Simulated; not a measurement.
**I(V) of Tc(0001) / 5.0 Å / 5 layers Re(0001) / 4.5 Å / Tc(0001)**

Does scattering inside the middle film matter for Tc(0001) / 5.0 Å / 5 layers Re(0001) / 4.5 Å / Tc(0001)?

Calculated with an electronic-structure code; plane-wave DFT, PBE, PAW files; density and current solved under bias between two reservoirs (Landauer), atoms on ideal sites; PAW set dft+soft_1.

## Step 1: The starting structure

The cell holds 29 atoms: 24 Tc and 5 Re. Its edges and angles: a = 2.740 Å, b = 2.740 Å, c = 80.930 Å, α = 90.0°, β = 90.0°, γ = 120.0°. It derives from Tc and Re. Regions: left lead, 12 atoms (12 Tc); right lead, 12 atoms (12 Tc); film, 5 atoms (5 Re). Vacuum lies along c.

## Step 2: With a voltage probe of 25 meV

The density is solved on a 8×8 mesh with one point along the slab's normal, since vacuum closes the cell; the transmission takes a finer 16×16 mesh, because tunnelling weighs small parts of the zone. The current is taken at 300 K, and the energy step of 0.036 eV resolves that Fermi function; the density is filled with the wider smearing of 0.1 eV, which the coarser mesh needs. The outer part of each lead acts as a reservoir. The middle film gets a voltage probe: a level width of 0.025 eV and a Fermi level of its own, at which no net current enters it.

File input.yaml:

```yaml
crystal:
  lattice:
    - [2.74, 0.0, 0.0]
    - [-1.37, 2.3729096064, 0.0]
    - [0.0, 0.0, 80.9302869051]
  atoms:
    - { symbol: Tc, position: [0.3333333333, 0.6666666667, 0.0864941948] }
    - { symbol: Tc, position: [0.6666666667, 0.3333333333, 0.1136657283] }
    - { symbol: Tc, position: [0.3333333333, 0.6666666667, 0.1408372617] }
    - { symbol: Tc, position: [0.6666666667, 0.3333333333, 0.1680087952] }
    - { symbol: Tc, position: [0.3333333333, 0.6666666667, 0.1951803287] }
    - { symbol: Tc, position: [0.6666666667, 0.3333333333, 0.2223518622] }
    - { symbol: Tc, position: [0.3333333333, 0.6666666667, 0.2495233957] }
    - { symbol: Tc, position: [0.6666666667, 0.3333333333, 0.2766949291] }
    - { symbol: Tc, position: [0.3333333333, 0.6666666667, 0.3038664626] }
    - { symbol: Tc, position: [0.6666666667, 0.3333333333, 0.3310379961] }
    - { symbol: Tc, position: [0.3333333333, 0.6666666667, 0.3582095296] }
    - { symbol: Tc, position: [0.6666666667, 0.3333333333, 0.385381063] }
    - { symbol: Re, position: [0.3333333333, 0.6666666667, 0.4471626308] }
    - { symbol: Re, position: [0.6666666667, 0.3333333333, 0.4751258546] }
    - { symbol: Re, position: [0.3333333333, 0.6666666667, 0.5030890784] }
    - { symbol: Re, position: [0.6666666667, 0.3333333333, 0.5310523022] }
    - { symbol: Re, position: [0.3333333333, 0.6666666667, 0.559015526] }
    - { symbol: Tc, position: [0.6666666667, 0.3333333333, 0.614618937] }
    - { symbol: Tc, position: [0.3333333333, 0.6666666667, 0.6417904704] }
    - { symbol: Tc, position: [0.6666666667, 0.3333333333, 0.6689620039] }
    - { symbol: Tc, position: [0.3333333333, 0.6666666667, 0.6961335374] }
    - { symbol: Tc, position: [0.6666666667, 0.3333333333, 0.7233050709] }
    - { symbol: Tc, position: [0.3333333333, 0.6666666667, 0.7504766043] }
    - { symbol: Tc, position: [0.6666666667, 0.3333333333, 0.7776481378] }
    - { symbol: Tc, position: [0.3333333333, 0.6666666667, 0.8048196713] }
    - { symbol: Tc, position: [0.6666666667, 0.3333333333, 0.8319912048] }
    - { symbol: Tc, position: [0.3333333333, 0.6666666667, 0.8591627383] }
    - { symbol: Tc, position: [0.6666666667, 0.3333333333, 0.8863342717] }
    - { symbol: Tc, position: [0.3333333333, 0.6666666667, 0.9135058052] }
kpoints:
  mp_grid: { grid: [8, 8, 1] }
hamiltonian:
  xc: pbe
  pseudopotentials: { kind: paw, paw: { Re: "soft_1/Re.paw" } }
scf:
  occupations: { method: fermi_dirac, width: 0.1 }
  max_iter: 80
output:
  current_voltage:
    leads: [[5, 7], [22, 24]]
    bias: [0.5]
    kmesh: [16, 16]
    de: 0.036
    electrode_ends: [11, 17]
    voltage_probe: { sites: [12, 16], broadening: 0.025 }
  write_potential: true
  write_density: true
  volumetric_format: npy
```

Command:

```
dft run input.yaml --threads 4 --pin off --max-ram 15360MiB --backend cpu --events-out ev --progress --plain --runs-dir out
```

Numbers of over 12 decimals in the logs are rounded to 6 here.

Output:

```text
Engine: dft, aarch64-unknown-linux-gnu
Pseudopotentials: kind: paw
Pseudopotential: Tc, paw, valence charge 15, recommended cutoff 500 eV (normal), Tc.paw
Pseudopotential: Re, paw, valence charge 15, recommended cutoff 420 eV (normal), soft_1/Re.paw
Functional definition: PBE
  parameter kappa = 0.804
  parameter beta = 0.066725
  exchange = pbe_x(kappa = kappa, mu = beta*pi^2/3)
  correlation = pbe_c(beta = beta)
Crystal: 29 atoms, lattice volume = 526.190 Å³
Basis set: ecut = 500 eV, 12979 PW (Γ)
Bands: 261, of which v1, the nominal top of the filled ones, is band 218 counted from 1 (217 counted from 0)
Symmetry: 6 space group operations
Space group: P3m1 (ITA 156), of the structure as read, at distance tolerance 8.1e-5 Å
k-points: 10 of 64 (time reversal used)
Non-local potential: Tc, projectors of the file, l = 0: 3, l = 1: 3, l = 2: 2, l = 3: 2
Non-local potential: Re, projectors of the file, l = 0: 3, l = 1: 2, l = 2: 2, l = 3: 1
PAW form: soft (Blöchl's): semilocal exchange-correlation on the pseudo side does not see the compensation charge
PAW one-centre angular grid: Tc, 590 points (default); XC on 64 Gauss nodes
PAW one-centre angular grid: Re, 590 points (default); XC on 64 Gauss nodes
Initial wavefunctions: pseudopotential atomic-orbital guess
Functional: x = pbe(κ = 0.804, μ = 0.219515), c = pbe(β = 0.066725)
SCF iter   1: F=—  HF=-183912.610825 eV  |F-HF|=—  |Δ(HF+E_count)|=         —  Δρ=8.24e-2  dr2=8.71e3  ethr=3.10e-3  ⟨swp⟩=6.6  Hψ=9897  notcnv=0  defer=1
preconditioner: auto → LDOS  [metal: Δε(μ)=0.008 eV  Ē_g=4.754 eV  σ=0.100 eV  W_gap=0.02  n_scr=68 (ndim 8)  ℏωp=23.1 eV  f_vac=0.162  D(μ)=31.41/eV (n_scr^D=390)  β→1.0]
SCF iter   2: F=—  HF=-183896.329734 eV  |F-HF|=—  |Δ(HF+E_count)|=    1.63e1  Δρ=3.72e-2  dr2=3.22e2  ethr=3.10e-3  ⟨swp⟩=3.4  Hψ=6344  notcnv=0  defer=7
SCF iter   3: F=—  HF=-183894.449572 eV  |F-HF|=—  |Δ(HF+E_count)|=    1.88e0  Δρ=1.72e-2  dr2=5.38e0  ethr=3.10e-3  ⟨swp⟩=3.0  Hψ=5500  notcnv=0  defer=10
SCF iter   4: F=—  HF=-183893.895528 eV  |F-HF|=—  |Δ(HF+E_count)|=   5.54e-1  Δρ=7.76e-3  dr2=1.71e0  ethr=1.24e-3  ⟨swp⟩=3.0  Hψ=6001  notcnv=0  defer=10
SCF iter   5: F=—  HF=-183893.751726 eV  |F-HF|=—  |Δ(HF+E_count)|=   1.44e-1  Δρ=1.63e-3  dr2=1.95e-1  ethr=3.92e-4  ⟨swp⟩=2.7  Hψ=5197  notcnv=0  defer=12
SCF iter   6: F=—  HF=-183893.749198 eV  |F-HF|=—  |Δ(HF+E_count)|=   2.53e-3  Δρ=6.16e-4  dr2=4.41e-3  ethr=4.47e-5  ⟨swp⟩=2.2  Hψ=3630  notcnv=0  defer=12
SCF iter   7: F=—  HF=-183893.749268 eV  |F-HF|=—  |Δ(HF+E_count)|=   7.01e-5  Δρ=1.83e-4  dr2=2.75e-3  ethr=1.01e-6  ⟨swp⟩=3.0  Hψ=5105  notcnv=0  defer=12
SCF iter   8: F=—  HF=-183893.749312 eV  |F-HF|=—  |Δ(HF+E_count)|=   4.32e-5  Δρ=6.28e-5  dr2=4.36e-5  ethr=6.31e-7  ⟨swp⟩=1.8  Hψ=2851  notcnv=0  defer=12
SCF iter   9: F=—  HF=-183893.750130 eV  |F-HF|=—  |Δ(HF+E_count)|=   8.18e-4  Δρ=1.88e-5  dr2=1.01e-5  ethr=1.00e-8  ⟨swp⟩=3.0  Hψ=5319  notcnv=0  defer=12
SCF iter  10: F=—  HF=-183893.750130 eV  |F-HF|=—  |Δ(HF+E_count)|=   4.25e-7  Δρ=7.64e-6  dr2=8.81e-7  ethr=2.33e-9  ⟨swp⟩=2.2  Hψ=4518  notcnv=0  defer=12
SCF iter  11: F=—  HF=-183893.750130 eV  |F-HF|=—  |Δ(HF+E_count)|=   1.60e-9  Δρ=2.79e-6  dr2=2.14e-7  ethr=2.30e-11  ⟨swp⟩=10.0  Hψ=9579  notcnv=0
SCF iter  12: F=-183893.750130 eV  HF=-183893.750130 eV  |F-HF|=1.95e-9  |Δ(HF+E_count)|=   1.06e-8  Δρ=7.86e-7  dr2=6.75e-9  ethr=2.30e-11  ⟨swp⟩=2.9  Hψ=4917  notcnv=0
SCF 1 converged in 12 iterations: F = -183893.750130 eV  dr2 = 6.75e-9
  greatest PAW one-centre occupation: 1.000 electrons in one spin orbital (limit 2), on the Re atom at site 14 (counted from 0), in its partial waves of l = 0
bias +0 V, iteration  1: dr2 3.33e-1 eV, mean Fermi level 17.0953 eV
bias +0 V, iteration  2: dr2 7.02e-3 eV, mean Fermi level 17.0949 eV
bias +0 V, iteration  3: dr2 2.41e-4 eV, mean Fermi level 17.0966 eV
bias +0 V, iteration  4: dr2 1.28e-5 eV, mean Fermi level 17.0971 eV
bias +0 V, iteration  5: dr2 4.65e-7 eV, mean Fermi level 17.0971 eV
bias +0 V, iteration  6: dr2 3.20e-8 eV, mean Fermi level 17.0972 eV
transmission: 201 of 2010 steps passed
transmission: 402 of 2010 steps passed
[...]
transmission: 2010 of 2010 steps passed
bias +0.5 V, iteration  1: dr2 1.26e3 eV, mean Fermi level 17.1118 eV
bias +0.5 V, iteration  2: dr2 6.02e1 eV, mean Fermi level 17.1074 eV
bias +0.5 V, iteration  3: dr2 3.15e0 eV, mean Fermi level 17.1096 eV
bias +0.5 V, iteration  4: dr2 2.88e-2 eV, mean Fermi level 17.1102 eV
bias +0.5 V, iteration  5: dr2 3.96e-4 eV, mean Fermi level 17.1103 eV
bias +0.5 V, iteration  6: dr2 3.32e-5 eV, mean Fermi level 17.1103 eV
bias +0.5 V, iteration  7: dr2 7.82e-6 eV, mean Fermi level 17.1103 eV
bias +0.5 V, iteration  8: dr2 1.02e-6 eV, mean Fermi level 17.1103 eV
bias +0.5 V, iteration  9: dr2 1.42e-7 eV, mean Fermi level 17.1103 eV
bias +0.5 V, iteration 10: dr2 2.71e-8 eV, mean Fermi level 17.1103 eV
transmission: 201 of 2010 steps passed
transmission: 402 of 2010 steps passed
[...]
transmission: 2010 of 2010 steps passed
bias +0.5 V, iteration  1: dr2 6.59e-1 eV, mean Fermi level 17.1138 eV
bias +0.5 V, iteration  2: dr2 8.41e-2 eV, mean Fermi level 17.1141 eV
bias +0.5 V, iteration  3: dr2 7.99e-3 eV, mean Fermi level 17.1139 eV
bias +0.5 V, iteration  4: dr2 2.86e-4 eV, mean Fermi level 17.1138 eV
bias +0.5 V, iteration  5: dr2 2.51e-6 eV, mean Fermi level 17.1138 eV
bias +0.5 V, iteration  6: dr2 1.26e-7 eV, mean Fermi level 17.1138 eV
bias +0.5 V, iteration  7: dr2 2.75e-8 eV, mean Fermi level 17.1138 eV
transmission: 201 of 2010 steps passed
transmission: 402 of 2010 steps passed
[...]
transmission: 2010 of 2010 steps passed
bias +0.5 V, iteration  1: dr2 1.77e-1 eV, mean Fermi level 17.1120 eV
bias +0.5 V, iteration  2: dr2 1.76e-2 eV, mean Fermi level 17.1119 eV
bias +0.5 V, iteration  3: dr2 4.02e-4 eV, mean Fermi level 17.1120 eV
bias +0.5 V, iteration  4: dr2 1.52e-5 eV, mean Fermi level 17.1120 eV
bias +0.5 V, iteration  5: dr2 1.86e-7 eV, mean Fermi level 17.1120 eV
bias +0.5 V, iteration  6: dr2 4.02e-8 eV, mean Fermi level 17.1120 eV
transmission: 201 of 2010 steps passed
transmission: 402 of 2010 steps passed
[...]
transmission: 2010 of 2010 steps passed
WARN: The output density's exchange-correlation potential varies sharply where the density is thin. Do not read a vacuum level from v_tot or v_xc, or from such a field of the output density. On a cell that repeats whose density bears no net charge and no dipole along the vacuum's axis use v_es (v_loc + v_h of the components); under efield.dipole_correction with no amplitude use v_es + v_field, which holds any externa [...]
SCF converged after 12 iterations
Free energy (F): -183893.750130 eV
Harris-Foulkes:  -183893.750130 eV  (|F-HF|=1.95e-9)
Internal energy: -183892.772686 eV  (E = F + TS)
E sigma→0 (E₀):  -183893.261408 eV
Entropy (-TS):   -0.977444 eV (-33.705 meV/atom)
Fermi energy:    17.090341 eV
--- Per-component energies (eV) ---
  E_band       = -3946.319821
  E_kinetic    = 17569.579285
  E_local      = -567608.836216  (includes V_loc(G=0)·N_el)
  E_nonlocal   = 7268.086718
  E_hartree    = 275493.926529
  E_xc         = -7522.202402
  E_vxc        = -8518.005102  (∫ρ·V_xc dr)
  E_paw        = -122201.213635  (= ΣΔE_a)
  E_vpaw       = -3645.015902  (= ΣTr[D̂ρ^β])
  E_aug_tail   = -0.000627  (compensation charges beyond the density's cutoff)
  E_ewald      = 213107.887661
  E_smearing   = -0.977444  (= −TS)
  E_closure    = -0.000000  (closes the sum)
  Σ components = -183893.750130   (vs F -183893.750130, Δ=0.00e0)
--- Band table (eV; the first three rows and the last of 10) ---
  k-point 0: bands = [... 214 lower, 16.0887, 16.0891, 16.0891, 16.1077, 16.1077, 16.1954, 16.1954, 16.1956, ... 39 higher]
  k-point 1: bands = [... 214 lower, 16.2117, 16.2364, 16.2383, 16.2769, 16.2774, 16.3452, 16.3727, 16.3737, ... 39 higher]
  k-point 2: bands = [... 214 lower, 16.6110, 16.6489, 16.6490, 16.8873, 16.8874, 17.0522, 17.1248, 17.1249, ... 39 higher]
  k-point 9: bands = [... 214 lower, 16.9497, 17.0234, 17.0495, 17.0497, 17.2247, 17.2249, 17.5484, 17.5488, ... 39 higher]
--- Current–voltage curve ---
  leads      : [5, 7] from 7.00 to 31.19 and [22, 24] from 49.74 to 73.93 Å, reservoirs outside 22.39 and 58.54
  electrodes : end at 31.19 and 49.74 Å
  density    : 427 bands, filled at a thermal energy of 1.000e-1 eV; current at 300 K
  bias (V)   current (A)   every other point   every other energy   edges, levels   drop (V)   electrons moved   misfit (meV)   iterations
        +0      0.0000e0            0.0000e0             0.0000e0        0.0000e0     +0.000            0.00e0           54.1   6
      +0.5     2.2282e-6           2.0314e-6            2.2160e-6       3.2059e-7     +0.470           3.17e-3           64.9   23
  At 0 V the conductance is 3.7063e-6 S, 5.7004e13 S/m².
```

The job ended after 25 min (4 threads of Arm Neoverse V1, shared host; peak memory 6.6 GiB).

In the SCF lines HF is the Harris–Foulkes energy and dr2 the Hartree energy of the density residual, in eV; the loop may stop once dr2 is under the threshold and the program's other checks hold. Hψ counts applications of the Hamiltonian.

This step gave:

```
free energy                               : -183893.7501 eV
energy at zero smearing                   : -183893.2614 eV
Fermi energy                              : 17.09 eV
conductance at 0 V                        : 5.70e13 S/m²
conductance at 0 V per cell               : 0.04783 G₀
current at 0.5 V                          : 2.23e-6 A
voltage drop at 0.5 V                     : 0.4696 V
cell area                                 : 6.502 Å²
I/V at the lowest positive bias, per cell : 0.05752 G₀
```

Cell area 6.502 Å². Table of current through one cell, I by bias:

```
bias (V)  current through one cell, I (μA)
   0.000                                 0
   0.500                              2.23
```

Curves for up to five of the biases; the window between the two Fermi levels is ±V/2. Transmission per spin, zone mean against energy, zero at the mean Fermi level; read off at these points:

```
energy (eV)     0 V   0.5 V
     -0.540       -  0.0287
     -0.504       -  0.0206
     -0.468       -  0.0252
     -0.432       -  0.0256
     -0.396       -  0.0273
     -0.360       -  0.0406
     -0.324       -  0.0287
     -0.288  0.0306  0.0248
     -0.252  0.0298  0.0228
     -0.216  0.0404  0.0341
     -0.180  0.0335  0.0433
     -0.144  0.0329  0.0440
     -0.108  0.0253  0.0210
     -0.072  0.0153  0.0139
     -0.036  0.0162  0.0101
      0.000  0.0200  0.0167
      0.036  0.0317  0.0333
      0.072  0.0634  0.0325
      0.108  0.0666  0.0250
      0.144  0.0582  0.0245
      0.180  0.0433  0.0306
      0.216  0.0327  0.0356
      0.252  0.0452  0.0392
      0.288  0.0661  0.0353
      0.324       -  0.0369
      0.360       -  0.0456
      0.396       -  0.0432
      0.432       -  0.0409
      0.468       -  0.0444
      0.504       -  0.0559
      0.540       -  0.0517
```

Open channels of the leads at 0 V, zone mean against energy, zero at the Fermi level:

```
energy (eV)  channels left  channels right
     -0.288           1.54            1.52
     -0.252           1.56            1.56
     -0.216           1.61            1.61
     -0.180           1.52            1.52
     -0.144           1.56            1.56
     -0.108           1.52            1.52
     -0.072           1.38            1.38
     -0.036           1.38            1.38
      0.000           1.55            1.55
      0.036           1.59            1.59
      0.072           1.45            1.45
      0.108           1.55            1.55
      0.144           1.52            1.52
      0.180           1.41            1.41
      0.216           1.41            1.41
      0.252           1.41            1.41
      0.288           1.45            1.45
```

Table of Hartree potential energy less that at 0 V, planar mean, 0.5 V by z:

z (Å), Hartree potential energy less that at 0 V, planar mean, 0.5 V (eV) and a bar from the least value:
```
        0      0.016 ###############
        5      0.248 #############################
       10      0.265 ##############################
       15      0.262 ##############################
       20      0.255 #############################
       25      0.242 #############################
       30      0.229 ############################
       35     -0.037 ############
       40     -0.057 ###########
       45     -0.086 #########
       50     -0.206 ##
       55     -0.219 #
       60     -0.224 #
       65     -0.232 
       70     -0.235 
       75     -0.236 
       80     -0.030 ############
```

The biased cycles converged, and the potential of a lead differs from one period to the next by at most 65 meV, more than the few hundredths of an eV wanted.

By hand: at 0.5 V the transmission averages 0.0280 per spin between −V/2 and V/2, so I ≈ G0 T V = 7.748×10⁻⁵ S × 0.0280 × 0.5 V = 1.1e-6 A, against 2.2e-6 A from the program's sum. The listed transmission is the coherent part alone; the rest of the current passes by way of the voltage probe.

(Continued in part 2 of 2.)

[Logs are printed without paths, hosts, clocks, repeated set-up lines and the standing remarks that a program may print on its own settings, such as how far it seeks lower states.]

[Hosts, paths, dates, database ids (printed as entryN), source tags and the programs' standing remarks are cut or masked in the printed files.]
